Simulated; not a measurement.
# SnTe2 (model cell, started as fluorite), mode at q = (0, -0.5, -0.5) of 67.0i cm⁻¹, pattern of space group no. 137: energy from the parent against largest atomic shift, fitted and tested on a withheld row

System: SnTe2 (model cell, started as fluorite), mode at q = (0, -0.5, -0.5) of 67.0i cm⁻¹, pattern of space group no. 137, 2 Sn and 4 Te in the cell. Cell as run: a = 5.265, b = 5.265, c = 7.446 Å, angles 90.0, 90.0, 90.0°, 6 atoms. From the study “SnTe2 (model cell, started as fluorite): a soft mode frozen in”.

Method: DFT PBE, scalar-relativistic, plane waves, PAW. Settings shared by all rows: cutoff 420 eV, Methfessel-Paxton occupations, smearing width 0.2 eV. Each path keeps the symmetry of its pattern, so a lower phase may lie along a pattern not tried. Spin-orbit coupling is left out, which can matter for the heavy elements here. A phonon run warned that its eigensolver left some bands unconverged in a pass. The starting cell was built on a prototype and not taken from a measurement, so the phase need not exist.

Results; the value marked ? is withheld:

| largest atomic shift (Å) | energy from the parent (meV/atom) |
| --- | --- |
| 0 | 0.00 |
| 0.04 | ? |
| 0.08 | -3.92 |
| 0.14 | -11.22 |
| 0.22 | -24.20 |
| 0.32 | -41.96 |
| 0.45 | -57.23 |
| 0.6 | -44.30 |

Q: Fit the rows given and predict the energy from the parent at largest atomic shift = 0.04 Å.

**Law.** Measured from the parent, where it is zero, the energy is expanded in even powers of the amplitude, as for a mode whose two signs are alike. In symbols, E = c2 u² + c4 u⁴ + c6 u⁶, with energy from the parent in meV/atom.

**Fit.** Least squares on 6 rows gives c2 = -575.709, c4 = 1701.16 and c6 = -1233.17.

```
largest atomic shift (Å)  computed      fit  computed − fit
                    0.08     -3.92   -3.615          -0.305
                    0.14    -11.22  -10.640          -0.580
                    0.22    -24.20  -24.019          -0.181
                    0.32    -41.96  -42.439           0.479
                    0.45    -57.23  -57.063          -0.167
                     0.6    -44.30  -44.320           0.020
```

The quadratic term is negative, so the parent is unstable along this mode; the fit's minimum lies at u = 0.473 Å, 57.5 meV/atom down.

**Prediction.** At largest atomic shift = 0.04 Å the law predicts -0.917 meV/atom. The computed value is -1.00 meV/atom, 0.083 below the prediction. The row lies between zero, where the law vanishes, and the first fitted row, so this is an interpolation. The miss is smaller than the rms residual of the fit, 0.346.

Wall times in the study that this comes from, which may hold more runs than are used here (PBE, SnTe2, cutoff 420 eV), all on 4 threads of Arm Neoverse V2, shared host:

| run | atoms | k-mesh | q-mesh | runs | wall time |
| --- | --- | --- | --- | --- | --- |
| SCF | 3 | 4×4×4 | – | 1 | 0.49 s |
| cell relaxation | 3 | 6×6×6 | – | 1 | 3.2 s |
| cell relaxation | 3 | 10×10×10 | – | 1 | 5.4 s |
| SCF | 3 | 10×10×10 | – | 1 | 2.2 s |
| cell relaxation | 3 | 12×12×12 | – | 1 | 8.1 s |
| DFPT phonons | 3 | 12×12×12 | – | 1 | 31 s |
| DFPT phonons | 3 | 12×12×12 | 4×4×4 | 1 | 32 min |
| SCF | 6 | 8×8×6 | – | 9 | 8.2 to 13 s each |

[Logs are printed without paths, hosts, clocks, repeated set-up lines and the standing remarks that a program may print on its own settings, such as how far it seeks lower states.]

[Hosts, paths, dates, database ids (printed as entryN), source tags and the programs' standing remarks are cut or masked in the printed files.]
